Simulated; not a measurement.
# A breaking trace: O, between Ni (111) faces with pyramids, part 2 of 7

Wanted: the geometry, energy and conductance at each step of a pull.

DFT PBE, plane waves, PAW; relaxation of a junction, electrodes held but for their tips (the session's first sound run).

So far. Step 2 (Relaxation of the scattering region, displacement 0 Å): The largest force component on a free atom ends at 0.030 eV/Å, under the limit of 0.05. The apex atoms end 3.50 Å apart, and their nearest bridge atoms lie at 1.75 Å (Ni–O) and 1.75 Å (Ni–O).

### 3. Transmission between the leads, displacement 0 Å

This step: DFT PBE, plane waves, PAW; transmission of a junction between electrodes.

The cell is now read as a scatterer between two semi-infinite leads, named by two sites one period apart. The scattering states in its self-consistent potential are matched to the leads' states at each energy. A mesh across the current samples the surface zone of the faces.

input.yaml reads:

```yaml
crystal:
  lattice:
    - [7.4670476093, 0.0, 0.0]
    - [3.7335238047, 6.4666529209, 0.0]
    - [0.0, 0.0, 21.6159383153]
  atoms:
    - { symbol: Ni, position: [0.722222222, 0.722222222, 2.0e-10], spin: 0.8 }
    - { symbol: Ni, position: [0.722222222, 0.055555556, 2.0e-10], spin: 0.8 }
    - { symbol: Ni, position: [0.722222222, 0.388888889, 2.0e-10], spin: 0.8 }
    - { symbol: Ni, position: [0.055555556, 0.722222222, 2.0e-10], spin: 0.8 }
    - { symbol: Ni, position: [0.0555555557, 0.0555555557, 2.0e-10], spin: 0.8 }
    - { symbol: Ni, position: [0.0555555557, 0.3888888887, 2.0e-10], spin: 0.8 }
    - { symbol: Ni, position: [0.388888889, 0.722222222, 2.0e-10], spin: 0.8 }
    - { symbol: Ni, position: [0.3888888887, 0.0555555557, 2.0e-10], spin: 0.8 }
    - { symbol: Ni, position: [0.388888889, 0.388888889, 2.0e-10], spin: 0.8 }
    - { symbol: Ni, position: [0.8333333333, 0.8333333333, 0.0940173367], spin: 0.8 }
    - { symbol: Ni, position: [0.833333333, 0.166666667, 0.0940173367], spin: 0.8 }
    - { symbol: Ni, position: [0.833333333, 0.5, 0.0940173367], spin: 0.8 }
    - { symbol: Ni, position: [0.166666667, 0.833333333, 0.0940173367], spin: 0.8 }
    - { symbol: Ni, position: [0.1666666667, 0.1666666667, 0.0940173367], spin: 0.8 }
    - { symbol: Ni, position: [0.166666667, 0.5, 0.0940173367], spin: 0.8 }
    - { symbol: Ni, position: [0.5, 0.833333333, 0.0940173367], spin: 0.8 }
    - { symbol: Ni, position: [0.5, 0.166666667, 0.0940173367], spin: 0.8 }
    - { symbol: Ni, position: [0.5, 0.5, 0.0940173367], spin: 0.8 }
    - { symbol: Ni, position: [0.9444444443, 0.9444444443, 0.1880346732], spin: 0.8 }
    - { symbol: Ni, position: [0.944444444, 0.277777778, 0.1880346732], spin: 0.8 }
    - { symbol: Ni, position: [0.9444444443, 0.6111111113, 0.1880346732], spin: 0.8 }
    - { symbol: Ni, position: [0.277777778, 0.944444444, 0.1880346732], spin: 0.8 }
    - { symbol: Ni, position: [0.277777778, 0.277777778, 0.1880346732], spin: 0.8 }
    - { symbol: Ni, position: [0.277777778, 0.611111111, 0.1880346732], spin: 0.8 }
    - { symbol: Ni, position: [0.6111111113, 0.9444444443, 0.1880346732], spin: 0.8 }
    - { symbol: Ni, position: [0.611111111, 0.277777778, 0.1880346732], spin: 0.8 }
    - { symbol: Ni, position: [0.611111111, 0.611111111, 0.1880346732], spin: 0.8 }
    - { symbol: Ni, position: [0.3945099765, 0.3945099765, 0.2791970119], spin: 0.9 }
    - { symbol: Ni, position: [0.710980047, 0.3945099765, 0.2791970119], spin: 0.9 }
    - { symbol: Ni, position: [0.3945099765, 0.710980047, 0.2791970119], spin: 0.9 }
    - { symbol: Ni, position: [0.5, 0.5, 0.3719740082], spin: 0.8 }
    - { symbol: O, position: [0.5, 0.5, 0.4529913317], spin: 0.26 }
    - { symbol: Ni, position: [0.5, 0.5, 0.5340086552], spin: 0.8 }
    - { symbol: Ni, position: [0.6054900235, 0.6054900235, 0.6267856515], spin: 0.9 }
    - { symbol: Ni, position: [0.289019953, 0.6054900235, 0.6267856515], spin: 0.9 }
    - { symbol: Ni, position: [0.6054900235, 0.289019953, 0.6267856515], spin: 0.9 }
    - { symbol: Ni, position: [0.388888889, 0.388888889, 0.7179479902], spin: 0.8 }
    - { symbol: Ni, position: [0.388888889, 0.722222222, 0.7179479902], spin: 0.8 }
    - { symbol: Ni, position: [0.3888888887, 0.0555555557, 0.7179479902], spin: 0.8 }
    - { symbol: Ni, position: [0.722222222, 0.388888889, 0.7179479902], spin: 0.8 }
    - { symbol: Ni, position: [0.722222222, 0.722222222, 0.7179479902], spin: 0.8 }
    - { symbol: Ni, position: [0.722222222, 0.055555556, 0.7179479902], spin: 0.8 }
    - { symbol: Ni, position: [0.0555555557, 0.3888888887, 0.7179479902], spin: 0.8 }
    - { symbol: Ni, position: [0.055555556, 0.722222222, 0.7179479902], spin: 0.8 }
    - { symbol: Ni, position: [0.0555555557, 0.0555555557, 0.7179479902], spin: 0.8 }
    - { symbol: Ni, position: [0.5, 0.5, 0.8119653267], spin: 0.8 }
    - { symbol: Ni, position: [0.5, 0.833333333, 0.8119653267], spin: 0.8 }
    - { symbol: Ni, position: [0.5, 0.166666667, 0.8119653267], spin: 0.8 }
    - { symbol: Ni, position: [0.833333333, 0.5, 0.8119653267], spin: 0.8 }
    - { symbol: Ni, position: [0.8333333333, 0.8333333333, 0.8119653267], spin: 0.8 }
    - { symbol: Ni, position: [0.833333333, 0.166666667, 0.8119653267], spin: 0.8 }
    - { symbol: Ni, position: [0.166666667, 0.5, 0.8119653267], spin: 0.8 }
    - { symbol: Ni, position: [0.166666667, 0.833333333, 0.8119653267], spin: 0.8 }
    - { symbol: Ni, position: [0.1666666667, 0.1666666667, 0.8119653267], spin: 0.8 }
    - { symbol: Ni, position: [0.611111111, 0.611111111, 0.9059826632], spin: 0.8 }
    - { symbol: Ni, position: [0.6111111113, 0.9444444443, 0.9059826632], spin: 0.8 }
    - { symbol: Ni, position: [0.611111111, 0.277777778, 0.9059826632], spin: 0.8 }
    - { symbol: Ni, position: [0.9444444443, 0.6111111113, 0.9059826632], spin: 0.8 }
    - { symbol: Ni, position: [0.9444444443, 0.9444444443, 0.9059826632], spin: 0.8 }
    - { symbol: Ni, position: [0.944444444, 0.277777778, 0.9059826632], spin: 0.8 }
    - { symbol: Ni, position: [0.277777778, 0.611111111, 0.9059826632], spin: 0.8 }
    - { symbol: Ni, position: [0.277777778, 0.944444444, 0.9059826632], spin: 0.8 }
    - { symbol: Ni, position: [0.277777778, 0.277777778, 0.9059826632], spin: 0.8 }
magnetization:
  spin_polarized: true
kpoints:
  mp_grid: { grid: [4, 4, 1] }
scf:
  occupations: { method: fermi_dirac, width: 0.1 }
hamiltonian:
  xc: pbe
output:
  transmission:
    leads: [[54, 0]]
    e_range: [-0.42, 0.42]
    de: 0.035
    kmesh: [4, 4]
  write_potential: true
  write_density: true
  volumetric_format: npy
```

Launch:

```
> dft run input.yaml --threads 16 --pin off --max-ram 61440MiB --backend cuda --events-out ev --progress --plain --runs-dir out
```

Numbers of over 12 decimals in the logs are rounded to 6 here.

The log of the run:

```text
[...]
Crystal: 63 atoms, lattice volume = 1043.765 Å³
Basis set: ecut = 420 eV, 20401 PW (Γ)
Bands: 704, of which v1, the nominal top of the filled ones, is band 561 counted from 1 (560 counted from 0)
Symmetry: 12 space group operations
[...]
k-points: 4 of 16
[...]
Starting moments: Σ|m| = 50.46 μB on 63 of 63 sites
[...]
SCF iter   1: F=—  HF=-362560.493031 eV  |F-HF|=—  |Δ(HF+E_count)|=         —  Δρ=3.86e-2 (↑3.49e-2 ↓3.86e-2)  dr2=2.12e2  dr2_m=4.43e0  M=48.626 μB ∫|m|=52.591 μB  β_m=0.30  ethr=3.10e-3  ⟨swp⟩=6.1  Hψ=22156  notcnv=0  defer=306
[...]
SCF iter   6: F=—  HF=-362595.027720 eV  |F-HF|=—  |Δ(HF+E_count)|=    6.75e0  Δρ=1.11e-2 (↑1.11e-2 ↓8.72e-3)  dr2=1.55e0  dr2_m=4.32e-1  M=47.749 μB ∫|m|=52.090 μB  β_m=0.19  ethr=1.72e-3  ⟨swp⟩=2.0  Hψ=7937  notcnv=0  defer=710
[...]
SCF iter  37: F=—  HF=-362613.819014 eV  |F-HF|=—  |Δ(HF+E_count)|=   4.27e-8  Δρ=3.38e-6 (↑1.44e-6 ↓3.38e-6)  dr2=2.64e-7  dr2_m=2.11e-8  M=42.161 μB ∫|m|=47.921 μB  β_m=0.19  ethr=6.25e-12  ⟨swp⟩=2.0  Hψ=10230  notcnv=0  defer=721
[...]
SCF iter  39: F=-362613.819014 eV  HF=-362613.819014 eV  |F-HF|=2.22e-8  |Δ(HF+E_count)|=   1.46e-9  Δρ=8.51e-7 (↑4.28e-7 ↓8.51e-7)  dr2=2.39e-8  dr2_m=9.90e-10  M=42.161 μB ∫|m|=47.921 μB  ethr=1.39e-12  ⟨swp⟩=9.8  Hψ=27269  notcnv=0
SCF 1 converged in 39 iterations: F = -362613.819014 eV  dr2 = 2.39e-8
[...]
SCF converged after 39 iterations
[...]
--- Transmission ---
  basis      : 421 plane waves across, 32 finite elements along
  points     : 4, standing for a mesh of 4 x 4
  on the GPU : 4 up, 4 down of these points
  filling    : by the input's occupations and mesh, since the crystals that have channels conduct as metals do. If one of these is a semiconductor, that mesh has misplaced its level
  energies   : 25 from -0.420000 to 0.420000 eV about the Fermi level, 0.035000 eV apart; the leads are filled to 0.000000 eV, and channels, transmission and decay are at 0.000000 eV
  crystal 0  : Ni9, at the sites [54, 0], period 2.0323 Å, over 12.19 Å; its Hamiltonian steps by up to 15.2 meV
    offset         : up to 0.0000 Å between an atom of the period and one for which it stands
    filled         : 5.3 meV under the level at which it is neutral
    channels       : 5.812500e0 up, 1.400000e1 down
    conductance    : 1.6557e15 S/m² at 300 K; may be off by some 1.2 % by where its bands' edges are placed, 6.8 % from the k-mesh, 0.4 % from the distance to neutral
  junction   : crystal 0 to crystal 0, -0.33 to 19.26 Å
    transmission   : 4.821364e-1 up, 1.104509e0 down
    conductance    : 1.4347e14 S/m² at 300 K (1.3141e14 on every other point, 1.3923e14 on every other energy)
    error estimate : 3.0 % from the energy spacing and 112.3 % from band edges of the leads and from resonances (wavevectors taken as independent; lower de), 13.0 % from the k-mesh, 15.2 % from the steps of its leads' Hamiltonians or their offsets (lay more layers), 1.5 % from the distance to neutral
    resistance     : 6.3540e-3 Ω µm² beyond half of each lead's own
```

Wall time 1.9 min (1 × NVIDIA GB200 with 16 threads of Arm Neoverse V2, shared host); peak memory 7.3 GiB; 17 min of CPU time.

This step gave:

```yaml
energy_at_zero_smearing: -362612.0658 eV
total_moment: 42.16 μB
absolute_moment: 47.97 μB
transmission_at_the_energy_nearest_the_fermi_level_spin_up: 0.4821
transmission_at_the_energy_nearest_the_fermi_level_spin_down: 1.105
channels_at_the_energy_nearest_the_fermi_level_spin_up: 5.812
channels_at_the_energy_nearest_the_fermi_level_spin_down: 14
step_of_the_lead_s_hamiltonian: 15.2 meV
conductance_of_the_junction: 0.8941 G₀
conductance_of_the_bulk_lead_a_3x3_cell_mean_over_the_mesh: 10.32 G₀
```

Transmission against energy, zero at the Fermi level:

```
energy (eV)  spin up  spin down
     -0.420     2.07       2.25
     -0.385     1.51       2.44
     -0.350     1.23       2.33
     -0.315     1.05       2.41
     -0.245    0.829       1.98
     -0.210    0.738       1.40
     -0.175    0.649       1.31
     -0.140    0.590       1.43
     -0.105    0.542       1.19
     -0.070    0.503       1.20
     -0.035    0.492       1.09
      0.000    0.482       1.10
      0.035    0.474       1.53
      0.070    0.463       1.88
      0.105    0.448       2.15
      0.140    0.432       2.38
      0.175    0.415       2.04
      0.210      0.4       2.03
      0.245    0.386       1.33
      0.315    0.361       1.25
      0.350    0.348       1.31
      0.385    0.337       1.44
      0.420    0.329       1.59
```

The open channels of the lead by energy, zero at the Fermi level:

```
energy (eV)  spin up  spin down
     -0.420     4.94       12.5
     -0.385     5.06       12.5
     -0.350     5.06         14
     -0.315     5.06       14.8
     -0.245     5.06       15.5
     -0.210     5.06       13.1
     -0.175     5.81       12.5
     -0.140     5.81       13.2
     -0.105     5.81       14.3
     -0.070     5.81       13.6
     -0.035     5.81       13.6
      0.000     5.81         14
      0.035     5.81       15.5
      0.070     5.81       16.2
      0.105     5.81       16.4
      0.140     5.81       14.6
      0.175     5.81       14.4
      0.210     5.81       11.4
      0.245     5.81       10.7
      0.315     5.81       9.19
      0.350     5.81       7.31
      0.385     6.56       7.31
      0.420     6.56       5.06
```

The planar mean of the electrostatic potential energy, less the Fermi level by z:

z (Å), planar mean of the electrostatic potential energy, less the Fermi level (eV) and a bar from the least value:
```
      0.0      -20.8 
      0.5      -10.7 ############
      1.0       -0.4 ########################
      1.5       -9.4 #############
      2.0      -20.6 
      2.5      -11.6 ###########
      3.0       -0.5 ########################
      3.5       -8.4 ##############
      4.0      -20.3 #
      4.5      -12.5 ##########
      5.0        0.0 ########################
      5.5       -0.5 ########################
      6.0       -3.7 ####################
      6.5       -1.0 #######################
      7.0        3.1 ############################
      7.5        3.1 ############################
      8.0        2.2 ###########################
      8.5        3.2 ############################
      9.0        4.7 ##############################
      9.5        4.4 #############################
     10.0        4.3 #############################
     10.5        4.9 ##############################
     11.0        3.5 ############################
     11.5        2.2 ###########################
     12.0        2.8 ############################
     12.5        3.4 ############################
     13.0        0.0 ########################
     13.5       -3.7 ####################
     14.0       -1.3 #######################
     14.5        0.5 #########################
     15.0       -9.7 #############
     15.5      -19.9 #
     16.0      -11.1 ###########
     16.5       -0.9 #######################
     17.0       -8.9 ##############
     17.5      -20.4 
     18.0      -12.2 ##########
     18.5       -0.7 ########################
     19.0       -7.9 ###############
     19.5      -20.2 #
     20.0      -13.1 #########
     20.5       -0.8 #######################
     21.0       -7.1 ################
```

Site moment by element, in μB:

```
element  atoms   mean  spread (r.m.s.)  least  largest
     Ni     62  0.710            0.067  0.659    0.896
      O      1  0.256            0.000  0.256    0.256
```

The atoms farthest from the mean of their element:

```
atom        x, y, z (Å)  site moment (μB)
Ni35  4.42, 3.92, 13.55             0.896
Ni29   6.78, 2.55, 6.04             0.896
Ni36  5.60, 1.87, 13.55             0.896
Ni30   5.60, 4.60, 6.04             0.896
Ni28   4.42, 2.55, 6.04             0.896
Ni34  6.78, 3.92, 13.55             0.896
Ni31   5.60, 3.23, 8.04             0.806
Ni33  5.60, 3.23, 11.54             0.806
```

By hand: the program gives 1.4347 × 10^14 S/m² over the cell's cross-section of 48.29 Å² = 4.829 × 10^-19 m², so one cell conducts 6.928 × 10^-5 S. Divided by G0 = 2e²/h = 7.748 × 10^-5 S this is 0.894 G0, a resistance of 14.4 kΩ.

The conductance is 0.894 G₀. The lead's Hamiltonian steps by 15.2 meV, which the program lets pass, though it counts in the error estimate. The largest term of the program's error estimate is 112 %, from band edges of the leads and from resonances.

[end of part 2 of 7]

[Logs are printed without paths, hosts, clocks, repeated set-up lines and the standing remarks that a program may print on its own settings, such as how far it seeks lower states.]

[Hosts, paths, dates, database ids (printed as entryN), source tags and the programs' standing remarks are cut or masked in the printed files.]
